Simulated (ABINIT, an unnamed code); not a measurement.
# Tl2Se (Fm-3m): zone-centre phonons

Which modes does Tl2Se (Fm-3m) have at the zone centre?

Program: ABINIT 10.8.3. Level of theory: DFT LDA, scalar-relativistic, plane waves, HGH norm-conserving pseudopotentials. Results are calculated unless marked as measured.

The structure was built from a prototype and need not be the compound's stable phase.

## Step 1: Set-up

Symmetry: Fm-3m, No. 225, cubic system. Conventional cell: a = 7.207 Å, b = 7.207 Å, c = 7.207 Å, α = 90.00°, β = 90.00°, γ = 90.00°. Se has 8 Tl at 3.12 Å nearest. Nearest to Tl lie 4 Se at 3.12 Å. Farther neighbours and most contacts between anions are not listed.

Structure file:

```cif
data_structure
_symmetry_space_group_name_H-M 'P 1'
_symmetry_Int_Tables_number 1
_cell_length_a 5.0959
_cell_length_b 5.0959
_cell_length_c 5.0959
_cell_angle_alpha 60.000
_cell_angle_beta 60.000
_cell_angle_gamma 60.000
_cell_volume 93.58
loop_
_atom_site_label
_atom_site_type_symbol
_atom_site_fract_x
_atom_site_fract_y
_atom_site_fract_z
_atom_site_occupancy
Se1 Se 0.00000 0.00000 0.00000 1
Tl2 Tl 0.25000 0.25000 0.25000 1
Tl3 Tl 0.75000 0.75000 0.75000 1
```

## Step 2: Relaxation

Frequencies change by per cents with a per cent of volume, so the structure is first brought to rest at this level of theory.

The starting cell comes from a relaxation made beforehand in the unnamed code (LDA, PseudoDojo NC).

File relax.abi:

```
# relaxation
ionmov 2
optcell 2
dilatmx 1.08
ntime 40
tolmxf 1.0d-05
tolvrs 1.0d-14
prtwf 0
prtden 0
chksymtnons 0

# basis, mesh and filling
ecut 20.0
ecutsm 0.5
ixc 7
ngkpt 8 8 8
nshiftk 1
shiftk 0.0 0.0 0.0
istwfk *1
occopt 7
tsmear 0.001
nband 12
nstep 100
diemac 9.0
prtebands 0
prtgsr 0

# cell and atoms
acell 9.629946775 9.629946775 9.629946775
rprim 
    0.0 0.7071067812 0.7071067812
    0.7071067812 0.0 0.7071067812
    0.7071067812 0.7071067812 0.0
ntypat 2
znucl 34 81
natom 3
typat 1 2 2
xred 
    0.0 0.0 0.0
    0.25 0.25 0.25
    0.75 0.75 0.75
pp_dirpath "./pseudo"
pseudos "Se.hgh, Tl.hgh"
```

Command:

```console
OMP_NUM_THREADS=1 mpirun -n 2 abinit relax.abi > relax.log
```

Numbers of over 12 decimals in the logs are rounded to 6 here.

relax.abo, the main output file:

```text
[banners, grids, parts of the stress and lines that vanish by symmetry left out]
- input  file    -> relax.abi
- output file    -> relax.abo
- root for input  files -> relaxi
[...]
Symmetries : space group Fm -3 m (#225); Bravais cF (face-center cubic)
[...]
mpw =        3479          nfft =       91125          nkpt =          29
[...]
== DATASET  1 ==================================================================
[...]
cutoff_energies: {ecut:  20.0, pawecutdg:  -1.0, }
[...]
Exchange-correlation functional for the present dataset will be:
  LDA: Perdew-Wang 92 LSD fit to Ceperley-Alder data - ixc=7
[...]
ETOT  1  -13.840031869445    -1.384E+01 1.867E-02 7.336E+01
 ETOT  2  -13.851655785895    -1.162E-02 1.538E-04 2.261E+01
 ETOT  3  -13.854018083793    -2.362E-03 6.554E-05 4.293E+00
 ETOT  4  -13.854596705553    -5.786E-04 2.356E-05 1.334E-01
 ETOT  5  -13.854601733016    -5.027E-06 1.893E-05 5.816E-03
[...]
At SCF step   11       vres2   =  2.35E-16 < tolvrs=  1.00E-14 =>converged.
[...]
sigma(1 1)=  5.30290083E-05  sigma(3 2)=  0.00000000E+00
  sigma(2 2)=  5.30290083E-05  sigma(3 1)=  0.00000000E+00
  sigma(3 3)=  5.30290083E-05  sigma(2 1)=  0.00000000E+00
[...]
convergence: {deltae: -1.030E-13, res2:  2.347E-16, residm:  3.531E-05, diffor: null, }
etotal    :  -1.38546023E+01
[...]
ETOT  1  -13.854673584499    -1.385E+01 8.524E-05 5.382E-01
[...]
At SCF step    9       vres2   =  4.08E-16 < tolvrs=  1.00E-14 =>converged.
[...]
sigma(1 1)=  4.89667005E-05  sigma(3 2)=  0.00000000E+00
  sigma(2 2)=  4.89667005E-05  sigma(3 1)=  0.00000000E+00
  sigma(3 3)=  4.89667005E-05  sigma(2 1)=  0.00000000E+00
[...]
convergence: {deltae: -2.558E-13, res2:  4.083E-16, residm:  1.201E-07, diffor: null, }
etotal    :  -1.38547558E+01
[...]
ETOT  1  -13.846647268858    -1.385E+01 2.170E-03 6.132E+01
[...]
At SCF step   10       vres2   =  8.35E-16 < tolvrs=  1.00E-14 =>converged.
[...]
sigma(1 1)= -6.53077636E-06  sigma(3 2)=  0.00000000E+00
  sigma(2 2)= -6.53077636E-06  sigma(3 1)=  0.00000000E+00
  sigma(3 3)= -6.53077636E-06  sigma(2 1)=  0.00000000E+00
[...]
convergence: {deltae:  4.405E-13, res2:  8.347E-16, residm:  6.431E-11, diffor: null, }
etotal    :  -1.38555126E+01
[...]
ETOT  1  -13.855398755300    -1.386E+01 2.585E-07 8.448E-01
[...]
At SCF step    9       vres2   =  6.23E-16 < tolvrs=  1.00E-14 =>converged.
[...]
sigma(1 1)=  5.36229382E-07  sigma(3 2)=  0.00000000E+00
  sigma(2 2)=  5.36229382E-07  sigma(3 1)=  0.00000000E+00
  sigma(3 3)=  5.36229382E-07  sigma(2 1)=  0.00000000E+00
[...]
convergence: {deltae: -1.130E-12, res2:  6.226E-16, residm:  2.522E-12, diffor: null, }
etotal    :  -1.38555235E+01
[...]
ETOT  1  -13.855522889129    -1.386E+01 1.448E-05 4.871E-03
[...]
ETOT  7  -13.855523607012     8.740E-13 8.053E-13 2.166E-14
 ETOT  8  -13.855523607013    -8.082E-13 1.923E-14 3.755E-16
 At SCF step    8       vres2   =  3.76E-16 < tolvrs=  1.00E-14 =>converged.
[...]
sigma(1 1)=  1.54734787E-08  sigma(3 2)=  0.00000000E+00
  sigma(2 2)=  1.54734787E-08  sigma(3 1)=  0.00000000E+00
  sigma(3 3)=  1.54734787E-08  sigma(2 1)=  0.00000000E+00
[...]
convergence: {deltae: -8.082E-13, res2:  3.755E-16, residm:  1.923E-14, diffor: null, }
etotal    :  -1.38555236E+01
[...]
At Broyd/MD step   5, gradients are converged :
[...]
sigma(1 1)=  1.54734787E-08  sigma(3 2)=  0.00000000E+00
  sigma(2 2)=  1.54734787E-08  sigma(3 1)=  0.00000000E+00
  sigma(3 3)=  1.54734787E-08  sigma(2 1)=  0.00000000E+00
[...]
- sigma(1 1)=  4.55245461E-04  sigma(3 2)=  0.00000000E+00
- sigma(2 2)=  4.55245461E-04  sigma(3 1)=  0.00000000E+00
- sigma(3 3)=  4.55245461E-04  sigma(2 1)=  0.00000000E+00
[...]
fcart     -0.0000000000E+00 -0.0000000000E+00 -0.0000000000E+00
           strten      1.5473478709E-08  1.5473478709E-08  1.5473478708E-08
================================================================================

[key lines of the parts left out:]
pressure_GPa:  -4.5525E-04
Total energy (etotal) [Ha]= -1.38555236070133E+01
```

Wall time 98 s (2 MPI ranks of Arm Neoverse V2, shared host).

The steps of the relaxation:

```
step  energy less that of the first step (eV)  largest force (eV/Å)  volume (Å³)
   1                                   0.0000                0.0000        93.58
   2                                  -0.0042                0.0000        93.13
   3                                  -0.0248                0.0000        88.17
   4                                  -0.0251                0.0000        88.72
   5                                  -0.0251                0.0000        88.67
```

```
conventional cell, symmetrised  before  after  change
                         a (Å)   7.207  7.079  -1.8 %
                         b (Å)   7.207  7.079  -1.8 %
                         c (Å)   7.207  7.079  -1.8 %
              volume (Å³/atom)   31.19  29.56  -5.2 %
```

Final coordinates:

```xyz
3
Lattice="0.0000 3.5393 3.5393 3.5393 0.0000 3.5393 3.5393 3.5393 0.0000" Properties=species:S:1:pos:R:3 pbc="T T T"
Se    0.0000    0.0000    0.0000
Tl    1.7697    1.7697    1.7697
Tl    5.3090    5.3090    5.3090
```

Read from the output:

* volume per atom: 29.56 Å³
* pressure: -4.55e-4 GPa
* gap on the k-mesh: 0.2019 eV

The volume changes by -5.2 % from the cell with which this run began.

## Step 3: Self-consistent run for the response

First-order wavefunctions inherit every error of the ground state, hence the very tight tolvrs. ecutsm is kept as in the relaxation, so that the cell stays at rest. Occupations are smeared.

File gs.abi:

```
# ground state
tolvrs 1.0d-16
prtden 1
prtwf 1

# basis, mesh and filling
ecut 20.0
ecutsm 0.5
ixc 7
ngkpt 8 8 8
nshiftk 1
shiftk 0.0 0.0 0.0
istwfk *1
occopt 7
tsmear 0.001
nband 12
nstep 100
diemac 9.0
prtebands 0
prtgsr 0

# cell and atoms
acell 9.458822122 9.458822122 9.458822122
rprim 
    0.0 0.7071067812 0.7071067812
    0.7071067812 0.0 0.7071067812
    0.7071067812 0.7071067812 0.0
ntypat 2
znucl 34 81
natom 3
typat 1 2 2
xred 
    0.0 0.0 0.0
    0.25 0.25 0.25
    0.75 0.75 0.75
pp_dirpath "./pseudo"
pseudos "Se.hgh, Tl.hgh"
```

Command:

```console
OMP_NUM_THREADS=1 mpirun -n 2 abinit gs.abi > gs.log
```

gs.abo, the main output file:

```text
[banners, grids, parts of the stress and lines that vanish by symmetry left out]
- input  file    -> gs.abi
- output file    -> gs.abo
- root for input  files -> gsi
[...]
Symmetries : space group Fm -3 m (#225); Bravais cF (face-center cubic)
[...]
mpw =        2637          nfft =       64000          nkpt =          29
[...]
== DATASET  1 ==================================================================
[...]
cutoff_energies: {ecut:  20.0, pawecutdg:  -1.0, }
[...]
Exchange-correlation functional for the present dataset will be:
  LDA: Perdew-Wang 92 LSD fit to Ceperley-Alder data - ixc=7
[...]
ETOT  1  -13.841603355970    -1.384E+01 1.083E-02 5.411E+01
 ETOT  2  -13.852478925047    -1.088E-02 5.357E-04 1.678E+01
 ETOT  3  -13.855050318942    -2.571E-03 8.048E-05 2.644E+00
 ETOT  4  -13.855519041564    -4.687E-04 3.947E-05 7.706E-02
 ETOT  5  -13.855523274271    -4.233E-06 2.947E-06 3.300E-03
[...]
ETOT 10  -13.855523691410    -5.862E-14 9.773E-09 1.748E-14
 ETOT 11  -13.855523691411    -5.418E-13 2.598E-09 6.502E-17
 At SCF step   11       vres2   =  6.50E-17 < tolvrs=  1.00E-16 =>converged.
[...]
sigma(1 1)=  1.53213564E-08  sigma(3 2)=  0.00000000E+00
  sigma(2 2)=  1.53213564E-08  sigma(3 1)=  0.00000000E+00
  sigma(3 3)=  1.53213564E-08  sigma(2 1)=  0.00000000E+00
[...]
convergence: {deltae: -5.418E-13, res2:  6.502E-17, residm:  2.598E-09, diffor: null, }
etotal    :  -1.38555237E+01
[...]
sigma(1 1)=  1.53213564E-08  sigma(3 2)=  0.00000000E+00
  sigma(2 2)=  1.53213564E-08  sigma(3 1)=  0.00000000E+00
  sigma(3 3)=  1.53213564E-08  sigma(2 1)=  0.00000000E+00
[...]
- sigma(1 1)=  4.50769869E-04  sigma(3 2)=  0.00000000E+00
- sigma(2 2)=  4.50769869E-04  sigma(3 1)=  0.00000000E+00
- sigma(3 3)=  4.50769869E-04  sigma(2 1)=  0.00000000E+00
[...]
fcart     -0.0000000000E+00 -0.0000000000E+00 -0.0000000000E+00
           strten      1.5321356447E-08  1.5321356447E-08  1.5321356447E-08
================================================================================

[key lines of the parts left out:]
pressure_GPa:  -4.5077E-04
```

It took 15 s on 2 MPI ranks.

Read from the output:

```
pressure : -4.51e-4 GPa
```

The cell stands at -4.5e-4 GPa, close enough for phonons.

## Step 4: Linear response at Γ

At q = 0 one unit cell holds all displacements. The response is solved for single atoms along the cell's directions, and symmetry skips those that follow from others. The crystal is treated as a metal, which screens a static field, so no field response is asked.

File dfpt_gamma.abi:

```

# common to the responses
getwfk_filepath "gso_WFK"
kptopt 2
nqpt 1
qpt 0.0 0.0 0.0
asr 0
chneut 0

# displacements
rfphon 1
rfatpol 1 3
rfdir 1 1 1
tolvrs 1.0d-10
prtwf 0

# basis, mesh and filling
ecut 20.0
ecutsm 0.5
ixc 7
ngkpt 8 8 8
nshiftk 1
shiftk 0.0 0.0 0.0
istwfk *1
occopt 7
tsmear 0.001
nband 12
nstep 100
diemac 9.0
prtebands 0
prtgsr 0

# cell and atoms
acell 9.458822122 9.458822122 9.458822122
rprim 
    0.0 0.7071067812 0.7071067812
    0.7071067812 0.0 0.7071067812
    0.7071067812 0.7071067812 0.0
ntypat 2
znucl 34 81
natom 3
typat 1 2 2
xred 
    0.0 0.0 0.0
    0.25 0.25 0.25
    0.75 0.75 0.75
pp_dirpath "./pseudo"
pseudos "Se.hgh, Tl.hgh"
```

Command:

```console
OMP_NUM_THREADS=1 mpirun -n 2 abinit dfpt_gamma.abi > dfpt_gamma.log
```

dfpt_gamma.abo, the main output file:

```text
[banners, grids, parts of the stress and lines that vanish by symmetry left out]
- input  file    -> dfpt_gamma.abi
- output file    -> dfpt_gamma.abo
- root for input  files -> dfpt_gammai
- root for output files -> dfpt_gammao

 Symmetries : space group Fm -3 m (#225); Bravais cF (face-center cubic)
================================================================================
 Values of the parameters that define the memory need of the present run (RF).
     intxc =       0      iscf =       7    lmnmax =       6     lnmax =       6
     mgfft =      40  mpssoang =       3    mqgrid =    3001     natom =       3
  nloc_mem =       1    nspden =       1   nspinor =       1    nsppol =       1
      nsym =      48    n1xccc =       0    ntypat =       2    occopt =       7
   xclevel =       1
-    mband =          12        mffmem =           1         mkmem =         130
-   mkqmem =         130        mk1mem =         130           mpw =        2637
      nfft =       64000          nkpt =         260
- my_mband =          12
================================================================================
================================================================================

--------------------------------------------------------------------------------
------------- Echo of variables that govern the present computation ------------
--------------------------------------------------------------------------------
-
- outvars: echo of selected default values
-   iomode0 =  0 , fftalg0 =312 , wfoptalg0 =  0
-
- outvars: echo of global parameters not present in the input file
-  max_nthreads =    1
-
 -outvars: echo values of preprocessed input variables
 [... echo left out ...]
================================================================================

 chkinp: Checking input parameters for consistency.

[...]
== DATASET  1 ==================================================================
-   mpi_nproc: 2, omp_nthreads: 1 (-1 if OMP is not activated)

--- !DatasetInfo
iteration_state: {dtset: 1, }
dimensions: {natom: 3, nkpt: 260, mband: 12, nsppol: 1, nspinor: 1, nspden: 1, mpw: 2637, }
cutoff_energies: {ecut:  20.0, pawecutdg:  -1.0, }
electrons: {nelect:   1.20000000E+01, charge:   0.00000000E+00, occopt:   7.00000000E+00, tsmear:   1.00000000E-03, }
meta: {optdriver: 1, rfphon: 1, }
...

 mkfilename: getwfk from: gso_WFK

 Exchange-correlation functional for the present dataset will be:
  LDA: Perdew-Wang 92 LSD fit to Ceperley-Alder data - ixc=7
 Citation for XC functional:
  J.P.Perdew and Y.Wang, PRB 45, 13244 (1992)

 Real(R)+Recip(G) space primitive vectors, cartesian coordinates (Bohr,Bohr^-1):
 R(1)=  0.0000000  6.6883973  6.6883973  G(1)= -0.0747563  0.0747563  0.0747563
 R(2)=  6.6883973  0.0000000  6.6883973  G(2)=  0.0747563 -0.0747563  0.0747563
 R(3)=  6.6883973  6.6883973  0.0000000  G(3)=  0.0747563  0.0747563 -0.0747563
 Unit cell volume ucvol=  5.9840633E+02 bohr^3
 Angles (23,13,12)=  6.00000000E+01  6.00000000E+01  6.00000000E+01 degrees
 setup1 : take into account q-point for computing boxcut.

 getcut: wavevector=  0.0000  0.0000  0.0000  ngfft=  40  40  40
         ecut(hartree)=     20.000   => boxcut(ratio)=   2.10060

--- Pseudopotential description ------------------------------------------------
- pspini: atom type   1  psp file is ./pseudo/Se.hgh

- pspini: atom type   2  psp file is ./pseudo/Tl.hgh

   1.80413288E+02                                ecore*ucvol(ha*bohr**3)
--------------------------------------------------------------------------------

 ==>  initialize data related to q vector <==

 The list of irreducible perturbations for this q vector is:
    1)    idir= 1    ipert=   1
    2)    idir= 1    ipert=   2

[...]
The perturbation idir=   2  ipert=   1 is
 symmetric of a previously calculated perturbation.
 So, its SCF calculation is not needed.

 The perturbation idir=   3  ipert=   1 is
 symmetric of a previously calculated perturbation.
 So, its SCF calculation is not needed.

 The perturbation idir=   2  ipert=   2 is
 symmetric of a previously calculated perturbation.
 So, its SCF calculation is not needed.

 The perturbation idir=   3  ipert=   2 is
 symmetric of a previously calculated perturbation.
 So, its SCF calculation is not needed.

 The perturbation idir=   1  ipert=   3 is
 symmetric of a previously calculated perturbation.
 So, its SCF calculation is not needed.

 The perturbation idir=   2  ipert=   3 is
 symmetric of a previously calculated perturbation.
 So, its SCF calculation is not needed.

 The perturbation idir=   3  ipert=   3 is
 symmetric of a previously calculated perturbation.
 So, its SCF calculation is not needed.

--------------------------------------------------------------------------------
 Perturbation wavevector (in red.coord.)   0.000000  0.000000  0.000000
 Perturbation : displacement of atom   1   along direction   1
 Found     4 symmetries that leave the perturbation invariant.

[...]
dfpt_looppert : total number of electrons, from k and k+q
  fully or partially occupied states are    1.200000E+01 and    1.200000E+01.
 Initialisation of the first-order wave-functions :
  ireadwf=   0

--- !BeginCycle
iteration_state: {dtset: 1, }
solver: {iscf: 7, nstep: 100, nline: 4, wfoptalg: 0, }
tolerances: {tolvrs: 1.00E-10, }
...

     iter   2DEtotal(Ha)        deltaE(Ha) residm    vres2
-ETOT  1   191.32139361807     -3.261E+02 9.218E-01 4.899E+05
 ETOT  2   8.787745     -1.825E+02 1.714E-01 9.950E+03
 ETOT  3   2.341893     -6.446E+00 6.435E-03 6.732E+02
 ETOT  4   2.157901     -1.840E-01 4.314E-04 6.692E+00
 ETOT  5   2.156749     -1.152E-03 3.928E-06 7.833E-02
[...]
At SCF step   10       vres2   =  2.87E-11 < tolvrs=  1.00E-10 =>converged.
[...]
Mean square residual over all n,k,spin=   39.436E-18; max=  65.090E-16

 Thirteen components of 2nd-order total energy (hartree) are
 1,2,3: 0th-order hamiltonian combined with 1st-order wavefunctions
     kin0=   5.04374128E+02 eigvalue=   1.34771820E+01  local=  -3.01748294E+02
 4,5,6: 1st-order hamiltonian combined with 1st and 0th-order wfs
 loc psp =  -2.44645271E+02  Hartree=   1.27491897E+02     xc=  -4.65157488E+01
 note that "loc psp" includes a xc core correction that could be resolved
 7,8,9: eventually, occupation + non-local contributions
    edocc=   2.21569686E+01     enl0=   1.96050557E+02   enl1=  -7.85928112E+02
 1-9 gives the relaxation energy (to be shifted if some occ is /=2.0)
   erelax=  -5.15286691E+02
 10,11,12 Non-relaxation  contributions : frozen-wavefunctions and Ewald
 fr.local=   1.01258112E+02 fr.nonlo=   3.93639341E+02  Ewald=   2.25459765E+01
 13,14 Frozen wf xc core corrections (1) and (2)
 frxc 1  =   0.00000000E+00  frxc 2 =   0.00000000E+00
 Resulting in :
 2DEtotal=    0.2156738025E+01 Ha. Also 2DEtotal=    0.586878314331E+02 eV
    (2DErelax=   -5.1528669135E+02 Ha. 2DEnonrelax=    5.1744342938E+02 Ha)
    (  non-var. 2DEtotal :    2.1567382251E+00 Ha)

[...]
Perturbation wavevector (in red.coord.)   0.000000  0.000000  0.000000
 Perturbation : displacement of atom   2   along direction   1
 Found     2 symmetries that leave the perturbation invariant.

--------------------------------------------------------------------------------

--------------------------------------------------------------------------------

 dfpt_looppert : total number of electrons, from k and k+q
  fully or partially occupied states are    1.200000E+01 and    1.200000E+01.
 Initialisation of the first-order wave-functions :
  ireadwf=   0

--- !BeginCycle
iteration_state: {dtset: 1, }
solver: {iscf: 7, nstep: 100, nline: 4, wfoptalg: 0, }
tolerances: {tolvrs: 1.00E-10, }
...

     iter   2DEtotal(Ha)        deltaE(Ha) residm    vres2
-ETOT  1   8.055842     -3.893E+01 1.190E-01 1.912E+04
[...]
ETOT 10   1.905956     -6.537E-12 7.126E-13 2.312E-10
 ETOT 11   1.905956      2.700E-13 2.219E-13 5.048E-13

 At SCF step   11       vres2   =  5.05E-13 < tolvrs=  1.00E-10 =>converged.
[...]
Mean square residual over all n,k,spin=   15.872E-17; max=  22.191E-14

 Thirteen components of 2nd-order total energy (hartree) are
 1,2,3: 0th-order hamiltonian combined with 1st-order wavefunctions
     kin0=   5.19346879E+01 eigvalue=   1.45342061E+00  local=  -2.81757588E+01
 4,5,6: 1st-order hamiltonian combined with 1st and 0th-order wfs
 loc psp =   1.59713669E+00  Hartree=   8.51242110E+00     xc=  -5.67709857E+00
 note that "loc psp" includes a xc core correction that could be resolved
 7,8,9: eventually, occupation + non-local contributions
    edocc=   6.97533789E+00     enl0=   1.00531289E+01   enl1=  -9.17494146E+01
 1-9 gives the relaxation energy (to be shifted if some occ is /=2.0)
   erelax=  -4.50761389E+01
 10,11,12 Non-relaxation  contributions : frozen-wavefunctions and Ewald
 fr.local=  -1.48079221E+01 fr.nonlo=   4.48805351E+01  Ewald=   1.69094824E+01
 13,14 Frozen wf xc core corrections (1) and (2)
 frxc 1  =   0.00000000E+00  frxc 2 =   0.00000000E+00
 Resulting in :
 2DEtotal=    0.1905956482E+01 Ha. Also 2DEtotal=    0.518637179970E+02 eV
    (2DErelax=   -4.5076138889E+01 Ha. 2DEnonrelax=    4.6982095371E+01 Ha)
    (  non-var. 2DEtotal :    1.9059564384E+00 Ha)

[...]
---- first-order wavefunction calculations are completed ----

 ==> Compute Derivative Database <==

 [... matrices left out ...]
  Phonon wavevector (reduced coordinates) :  0.00000  0.00000  0.00000
 Phonon energies in Hartree :
   7.448167E-06  7.448168E-06  7.448168E-06  2.864817E-04  2.864817E-04
   2.864817E-04  4.468862E-04  4.468862E-04  4.468862E-04
 Phonon frequencies in cm-1    :
-  1.634684E+00  1.634684E+00  1.634684E+00  6.287546E+01  6.287546E+01
-  6.287546E+01  9.808019E+01  9.808019E+01  9.808019E+01

== END DATASET(S) ==============================================================
================================================================================

 -outvars: echo values of variables after computation
            acell      9.4588221220E+00  9.4588221220E+00  9.4588221220E+00 Bohr
           etotal      1.9059564819E+00
            fcart      0.0000000000E+00  0.0000000000E+00  0.0000000000E+00
           strten      0.0000000000E+00  0.0000000000E+00  0.0000000000E+00
================================================================================
```

Run time: 2 min. Hardware: 2 MPI ranks.

Read from the output:

| Property | Result |
| --- | --- |
| largest acoustic frequency at the zone centre before the sum rule | 1.63 cm⁻¹ |
| highest optical zone-centre mode (no LO-TO term) | 98.08 cm⁻¹ |
| lowest optical zone-centre mode | 62.88 cm⁻¹ |

The acoustic modes at Γ come out as far as 1.6 cm⁻¹ from zero, where they should vanish, a small numerical error.

[end of part 1 of 3]

[Host names and launcher messages were left out of these logs when they were recorded.]

[Logs are printed without paths, hosts, clocks, repeated set-up lines and the standing remarks that a program may print on its own settings, such as how far it seeks lower states.]

[Hosts, paths, dates, database ids (printed as entryN), source tags and the programs' standing remarks are cut or masked in the printed files.]
